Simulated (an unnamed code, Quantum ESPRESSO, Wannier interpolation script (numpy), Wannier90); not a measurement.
# free-standing square W monolayer, spacing 2.603 A: spin Hall conductivity from Wannier functions, part 2 of 2

Aim: the intrinsic spin Hall conductivity of free-standing square W monolayer, spacing 2.603 A and its change with filling.

Quantum ESPRESSO and Wannier90; PBE, plane waves, spinors with spin–orbit coupling; Wannier interpolation.

So far. Step 2 (SCF on spinors): The moments are lost.

### Step 7. Check of the interpolation

Level of this step: PBE plane-wave DFT on spinors with spin-orbit coupling, PseudoDojo norm-conserving fully relativistic potentials; Wannier interpolation (Wannier90).

Before any sum the model is held against the path.

Input file w.win:

```
(the same file with)
geninterp = true
```

Launch:

```bash
> OMP_NUM_THREADS=1 postw90.x w > geninterp.out
```

Log:

```text
[excerpt: banners, tables of k-points and intermediate centres left out]
                                    SYSTEM
                                    ------
                              Lattice Vectors (Ang)
                    a_1     2.603000   0.000000   0.000000
                    a_2     0.000000   2.603000   0.000000
                    a_3     0.000000   0.000000  14.000000
                   Unit Cell Volume:      94.85853  (Ang^3)
                        Reciprocal-Space Vectors (Ang^-1)
                    b_1     2.413825   0.000000   0.000000
                    b_2     0.000000   2.413825   0.000000
                    b_3     0.000000   0.000000   0.448799
 *----------------------------------------------------------------------------*
 |   Site       Fractional Coordinate          Cartesian Coordinate (Ang)     |
 +----------------------------------------------------------------------------+
 | w    1   0.00000   0.00000   0.50000   |    0.00000   0.00000   7.00000    |
 *----------------------------------------------------------------------------*
 *-------------------------------- POSTW90 -----------------------------------*
 |  Number of Wannier Functions               :                18             |
 |  Number of electrons per state             :                 1             |
 |  Scissor shift applied to conduction bands :             0.000             |
 |  Number of valence bands                   :       not defined             |
 |  Fermi energy (eV)                         :             0.000             |
 |  Output verbosity (1=low, 5=high)          :                 1             |
 |  Timing Level (1=low, 5=high)              :                 1             |
 |  Optimisation (0=memory, 3=speed)          :                 3             |
[... cut ...]
 *----------------------------------------------------------------------------*
 *----------------------------------------------------------------------------*
 *------------------------Generic Band Interpolation--------------------------*
 |  Compute Properties at given k-points      :                 T             |
 |  Calculate band gradients                  :                 F             |
 |  Write data into a single file             :                 T             |
 *----------------------------------------------------------------------------*
 *---------------------------------- K-MESH ----------------------------------*
 +----------------------------------------------------------------------------+
 |                    Distance to Nearest-Neighbour Shells                    |
 |                    ------------------------------------                    |
 |          Shell             Distance (Ang^-1)          Multiplicity         |
 |          -----             -----------------          ------------         |
 +----------------------------------------------------------------------------+
 | The b-vectors are chosen automatically                                     |
 | The following shells are used:                       1,  2                 |
 +----------------------------------------------------------------------------+
 |                        Shell   # Nearest-Neighbours                        |
 |                        -----   --------------------                        |
 |                          1               2                                 |
 |                          2               4                                 |
 +----------------------------------------------------------------------------+
 | Completeness relation is fully satisfied [Eq. (B1), PRB 56, 12847 (1997)]  |
 +----------------------------------------------------------------------------+
 |                  b_k Vectors (Ang^-1) and Weights (Ang^2)                  |
 |                  ----------------------------------------                  |
 |            No.         b_k(x)      b_k(y)      b_k(z)        w_b           |
 |            ---        --------------------------------     --------        |
 +----------------------------------------------------------------------------+
 |                           b_k Directions (Ang^-1)                          |
 |                           -----------------------                          |
 |            No.           x           y           z                         |
 |            ---        --------------------------------                     |
 +----------------------------------------------------------------------------+
 Reading restart information from file w.chk :
 written on   at 20:41:05 ... done
 *---------------------------------------------------------------------------*
 |                      Generic Band Interpolation routines                  |
 *---------------------------------------------------------------------------*
 |                                All done.                                  |
 *---------------------------------------------------------------------------*
 All done: postw90 exiting
```

Wannier model against the run's bands. The electronic bands at the labelled points (eV, zero at the Fermi level; # counts the bands kept):

```csv
point,#3,#4,#5,#6,#7,#8,#9,#10
Γ,-3.59,-3.59,-1.40,-1.40,0.61,0.61,3.30,3.30
halfway,-1.67,-1.67,-1.05,-1.05,-0.28,-0.28,3.31,3.31
X,-2.60,-2.60,0.58,0.58,1.81,1.81,2.26,2.26
halfway,-1.85,-1.85,0.37,0.37,0.71,0.71,1.38,1.38
M,-1.20,-1.20,-0.90,-0.90,2.12,2.12,7.46,7.46
halfway,-0.93,-0.93,-0.11,-0.11,0.24,0.24,0.90,0.90
Γ,-3.59,-3.59,-1.40,-1.40,0.61,0.61,3.30,3.30
```

The same for DFT:

| point | #3 | #4 | #5 | #6 | #7 | #8 | #9 | #10 |
| --- | --- | --- | --- | --- | --- | --- | --- | --- |
| Γ | -3.59 | -3.59 | -1.40 | -1.40 | 0.61 | 0.61 | 3.13 | 3.13 |
| X | -2.56 | -2.56 | 0.60 | 0.60 | 1.79 | 1.79 | 1.82 | 1.82 |
| M | -1.18 | -1.18 | -0.88 | -0.88 | 2.16 | 2.16 | 6.97 | 6.97 |
| Γ | -3.59 | -3.59 | -1.40 | -1.40 | 0.61 | 0.61 | 3.13 | 3.13 |

Read from the output:

- miss along the path near the Fermi energy, r.m.s.: 0.0367 eV
- miss along the path near the Fermi energy, largest: 0.1426 eV

### Step 8. Sums over the zone

Now the model is summed over the zone. Several meshes show the convergence; the finer ones use the symmetry of the state to skip equivalent points.

A script takes Wannier90's subspace and gauge as they are, with no iterations of its own, and reads the exact spin matrices. Pairs of states closer than 0.02 eV are damped in the spin and orbital sums (the key broadening serves the optics alone). Meshes are rounded to multiples of the Wannier mesh, and the results are averaged over the point group, which imposes its zeros and equalities. The cell holds 14.0 Å along the normal, vacuum included. Logs give S/cm of that cell; tables and results give the sheet's conductance, and components with a current or field along the normal have no meaning. The axis is that of the majority spin, which the programs print as a positive magnetization.

Input file berry.in:

```
seed = w
model = wannier90
reduce_mesh = true
fermi_energy = -0.52990
temperature = 300
threads = 2
electrons = 6
meshes = 65 65 1  135 135 1  200 200 1
outer_window = -6.95 28.33
frozen_window = -6.95 2.47
broadening = 0.1
```

Launch:

```bash
> python berry.py berry.in
```

Log:

```text
Wannier interpolation of Berry-phase quantities

 bands 81, functions 18, k-points 25 (5 5 1), neighbours 6
 states in the outer window: 62 to 80; frozen: 8 to 12
 subspace: Omega_I = 20.5512 A^2 [...]; least singular value of the projections 5.92e-02; [...]; share on the trial orbitals 0.9744
 total spread 33.1256 A^2
   n      centre (A)                     spread (A^2)
   1    0.0000    0.0000    7.0000     2.2641
   2    0.0000    0.0000    7.0000     2.2641
   3    0.0000    0.0000    7.0000     2.6496
   4    0.0000    0.0000    7.0000     2.6496
   5    0.0000    0.0000    7.0000     2.8233
   6    0.0000    0.0000    7.0000     2.8233
[...]
sums are averaged over 32 operations of the point group (16 with time reversal)
 Fermi level of the model for 6 electrons at 300 K: -0.5095 eV (+20 meV from the typed one)
 model ready after 1 s

 anomalous Hall conductivity at the Fermi level (S/cm)
   mesh            T = 0: yz          zx          xy    |  T: yz          zx          xy       seconds   points summed
   65   65    1          0.0         0.0         0.0  |         0.0         0.0         0.0       1.0      4225
  135  135    1          0.0         0.0         0.0  |         0.0         0.0         0.0       0.7      2625
  200  200    1          0.0         0.0         0.0  |         0.0         0.0         0.0       1.4      5775
 mesh 65 65 1: spin Hall z:xy x:yz y:zx     -72.8     -12.2     -19.2; orbital    1043.1    -235.7     663.5; Nernst   0.000   0.000   0.000
 mesh 135 135 1: spin Hall z:xy x:yz y:zx     -72.6     -12.2     -19.3; orbital    1043.2    -235.7     664.0; Nernst   0.000   0.000   0.000
 mesh 200 200 1: spin Hall z:xy x:yz y:zx     -72.4     -12.3     -19.3; orbital    1042.9    -235.9     663.8; Nernst   0.000   0.000   0.000
 largest part removed by the averaging on the shifted mesh 65 65 1 (noise of model and mesh): ahc 0, shc 1, ohc 2

 at the Fermi level, T = 300 K: states below 6.001, density of states 1.568 /eV a cell
[...]
plasma energies xx yy zz (eV):    5.653    5.653    0.000
[...]
spin Hall conductivity ((hbar/e) S/cm); rows current, columns field
   x         0.0        0.0        0.0
             0.0        0.0      -12.3
             0.0       19.3        0.0
   y         0.0        0.0       12.3
             0.0        0.0        0.0
           -19.3        0.0        0.0
   z         0.0      -72.4        0.0
            72.4        0.0        0.0
             0.0        0.0        0.0
 orbital (atom-centred) Hall conductivity ((hbar/e) S/cm); rows current, columns field
   x         0.0        0.0        0.0
             0.0        0.0     -235.9
             0.0     -663.8        0.0
   y         0.0        0.0      235.9
             0.0        0.0        0.0
           663.8        0.0        0.0
   z         0.0     1042.9        0.0
         -1042.9        0.0        0.0
             0.0        0.0        0.0
[...]
done after 4 s
```

The job ended after 4.2 s (2 threads; peak memory 0.13 GiB; 7.5 s of CPU time).

Counting electrons on the dense mesh moves the Fermi energy by +20 meV from the typed one; the mesh and smearing of the self-consistent run and the miss of the model all enter. All sums of the script use the moved value.

The model follows the run's bands within 1.5 eV of the Fermi energy to 37 meV r.m.s. and 143 meV at worst, inside the 50 and 400 meV that were set as limits.

On the meshes from coarse to fine the spin Hall component z:xy at 300 K reads -0.263, -0.262 and -0.262 (hbar/e) e²/h. The last step changes it by under 1 %, so at the Fermi energy the sum has settled for this model.

T = 300 K, mesh [200, 200, 1]. Table of spin Hall conductivity, z:xy by shift of the Fermi energy, zero at the neutral filling:

```csv
shift of the Fermi energy (eV),"spin Hall conductivity, z:xy ((hbar/e) e²/h)"
-1.50,-1.31
-1.40,-2.09
-1.30,-1.54
-1.20,-1.17
-1.10,-1.18
-1.00,-1.00
-0.90,-0.595
-0.80,-0.082
-0.65,-0.109
-0.55,0.036
-0.45,-0.02
-0.35,-0.188
-0.25,-0.279
-0.15,-0.281
-0.05,-0.268
0.00,-0.262
0.05,-0.256
0.15,-0.246
0.25,-0.209
0.35,-0.029
0.45,0.439
0.55,1.18
0.65,1.23
0.80,0.231
0.90,0.014
1.00,-0.125
1.10,-0.238
1.20,-0.334
1.30,-0.432
1.40,-0.527
1.50,-0.52
```

### Step 9. Spin Hall conductivity by postw90

postw90 gives one component by its own formula, as a check of size and sign.

Input file w.win:

```
(the same file with)
berry = true
berry_task = shc
shc_method = qiao
berry_kmesh = 60 60 1
shc_alpha = 1
shc_beta = 2
shc_gamma = 3
kubo_adpt_smr = false
kubo_smr_fixed_en_width = 0.05
fermi_energy_min = -1.5299
fermi_energy_max = 0.4701
fermi_energy_step = 0.1
```

Launch:

```bash
> OMP_NUM_THREADS=1 mpirun -n 2 postw90.x w > shc.out
```

Log:

```text
[excerpt: banners, tables of k-points and intermediate centres left out]
                                    SYSTEM
                                    ------
                              Lattice Vectors (Ang)
                    a_1     2.603000   0.000000   0.000000
                    a_2     0.000000   2.603000   0.000000
                    a_3     0.000000   0.000000  14.000000
                   Unit Cell Volume:      94.85853  (Ang^3)
                        Reciprocal-Space Vectors (Ang^-1)
                    b_1     2.413825   0.000000   0.000000
                    b_2     0.000000   2.413825   0.000000
                    b_3     0.000000   0.000000   0.448799
 *----------------------------------------------------------------------------*
 |   Site       Fractional Coordinate          Cartesian Coordinate (Ang)     |
 +----------------------------------------------------------------------------+
 | w    1   0.00000   0.00000   0.50000   |    0.00000   0.00000   7.00000    |
 *----------------------------------------------------------------------------*
 *-------------------------------- POSTW90 -----------------------------------*
 |  Number of Wannier Functions               :                18             |
 |  Number of electrons per state             :                 1             |
 |  Scissor shift applied to conduction bands :             0.000             |
 |  Number of valence bands                   :       not defined             |
 |  Fermi energy     :      21 steps from   -1.530 to    0.470 eV             |
 |  Output verbosity (1=low, 5=high)          :                 1             |
 |  Timing Level (1=low, 5=high)              :                 1             |
 |  Optimisation (0=memory, 3=speed)          :                 3             |
[... cut ...]
 | Completeness relation is fully satisfied [Eq. (B1), PRB 56, 12847 (1997)]  |
 +----------------------------------------------------------------------------+
 |                  b_k Vectors (Ang^-1) and Weights (Ang^2)                  |
 |                  ----------------------------------------                  |
 |            No.         b_k(x)      b_k(y)      b_k(z)        w_b           |
 |            ---        --------------------------------     --------        |
 +----------------------------------------------------------------------------+
 |                           b_k Directions (Ang^-1)                          |
 |                           -----------------------                          |
 |            No.           x           y           z                         |
 |            ---        --------------------------------                     |
 +----------------------------------------------------------------------------+
 Reading restart information from file w.chk :
 written on   at 20:41:05 ... done
 Reading overlaps from w.mmn in get_AA_R
 Computed and read Wannier centres different. This can happen for guiding_centres=T
 Reading spin matrices from w.spn in get_SS_R : Created
 Reading spin matrices from w.spn in get_SHC_R : Created
 Reading overlaps from w.mmn in get_SHC_R
 Properties calculated in module  b e r r y
   * Spin Hall Conductivity
     Qiao's SHC (Phys.Rev.B 98.214402)
     Fermi energy scan
 Calculation started
 Interpolation grid: 60 60 1
 Using fixed smearing
       fixed smearing width    0.050 eV
 Output data files related to Spin Hall conductivity:
   * w-shc-fermiscan.dat
 All done: postw90 exiting
```

T = 0 K, mesh [60, 60, 1]. The spin Hall conductivity, z:xy by shift of the Fermi energy, zero at the Fermi energy typed for the model:

```csv
shift of the Fermi energy (eV),"spin Hall conductivity, z:xy ((hbar/e) e²/h)"
-1.000,-1.05
-0.900,-0.704
-0.800,-0.577
-0.700,-0.284
-0.600,0.003
-0.500,0.054
-0.400,-0.06
-0.300,-0.266
-0.200,-0.276
-0.100,-0.275
0.000,-0.267
0.100,-0.289
0.200,-0.256
0.300,-0.243
0.400,0.208
0.500,0.433
0.600,0.805
0.700,0.871
0.800,0.188
0.900,0.009
1.000,-0.134
```

The scan is centred on the Fermi energy typed for the model. At zero temperature and on this coarse mesh it is a rough check: at zero shift it gives -0.267 against -0.262 from the script's dense sum, whose Fermi energy is moved by +20 meV.

### Step 10. Size in conductance quanta

The log gives -72.4 (ħ/e) × S/cm for a cell 14.00 Å high. A sheet's conductance is that value times the height: -72.4 S/cm × 14.00×10⁻⁸ cm = -1.014×10⁻⁵ S. One quantum is e²/h = 3.874×10⁻⁵ S, so the sheet carries -0.262 (ħ/e) × e²/h, whatever the vacuum.

### Step 11. Summary of results

* state: non-magnetic
* spin Hall conductivity z:xy (spin:current,field) at 300 K: -0.262 (hbar/e) e²/h
* Wannier functions: 18, miss along the path 37 meV r.m.s. near the Fermi energy

In words: The spin Hall conductivity z:xy is -0.262 (hbar/e) e²/h. Within ±1.0 eV this spin Hall component is largest in size, about 1.6, with the Fermi energy shifted by 0.60 eV, and it changes sign in that range; away from zero shift the mesh wasn't checked. Only the intrinsic part is computed; wherever there are carriers, scattering adds side-jump and skew parts of either sign. The typed moments were lost or fell under 0.15 μB, so the values are those of a state taken as non-magnetic. The atoms were not relaxed.

[Logs and program files are shortened in this print: banners, set-up blocks, solver, clock and traceback lines can be left out without a mark of their own.]

[Logs are printed without paths, hosts, clocks, repeated set-up lines and the standing remarks that a program may print on its own settings, such as how far it seeks lower states.]

[Hosts, paths, dates, database ids (printed as entryN), source tags and the programs' standing remarks are cut or masked in the printed files.]

[Where a cell is said to come from a database of computed structures, the database is the Materials Project.]

[Lattice constants of own cells that a recipe calls measured were typed without a cited source.]

[This study's Quantum ESPRESSO runs used version 7.5.]
